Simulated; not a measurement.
# Calculated records

**3-layer 2H-MoS2 (2H stacking) in a perpendicular field**

The cell holds 9 atoms: 6 S and 3 Mo. Cell: a = 3.122 Å, b = 3.122 Å, c = 33.175 Å, α = 90.0°, β = 90.0°, γ = 120.0°. Regions: layer 1: 2H-MoS2, 3 atoms (2 S and 1 Mo); layer 2: 2H-MoS2, 3 atoms (2 S and 1 Mo); layer 3: 2H-MoS2, 3 atoms (2 S and 1 Mo). Vacuum lies along c.

```yaml
method: plane-wave DFT, LDA, built-in PAW (set soft_1); PAW set soft_1 (and 5 further levels or steps)
program: unnamed code
settings_of_one_run: cutoff 420 eV, 18×18×1 k-mesh, smearing width 0.02585 eV, 3 layers, stack 3-layer 2H-MoS2 (2H stacking), PAW set soft 1
cost: 13 runs, 9.5 min in all on 4 threads of Arm Neoverse V2, shared host (the runs of this entry)
notes: The program’s warnings: xc potential rough in thin density. Semilocal functionals give gaps that are too small, and excitons are not included. The field series itself is without spin-orbit coupling.
gap_without_field: 0.956 eV
ionisation_energy_upper_face: 5.50 eV
electron_affinity_upper_face: 4.55 eV
equivalent_conductor_thickness_atoms_held: 15.6 Å
equivalent_conductor_thickness_atoms_relaxed: 15.6 Å
largest_split_over_2k_that_stays_linear_in_k_at_0p1_v_a: 0.0316 eV Å
```

The induced dipole equals that of a perfect conductor 15.56 Å thick, while the outer atoms lie 15.18 Å apart; an out-of-plane ε follows only once a thickness t is chosen, by 1 − 1/ε = 15.56 Å / t. The gap goes from 0.96 eV to 0.78 eV at 0.35 V/Å.

[Logs are printed without paths, hosts, clocks, repeated set-up lines and the standing remarks that a program may print on its own settings, such as how far it seeks lower states.]

[Hosts, paths, dates, database ids (printed as entryN), source tags and the programs' standing remarks are cut or masked in the printed files.]

[Maps of the electrostatic potential energy from the program leave out the sawtooth potential of an applied field or a dipole correction, so their vacuum need not be flat; planar profiles and work functions include it.]
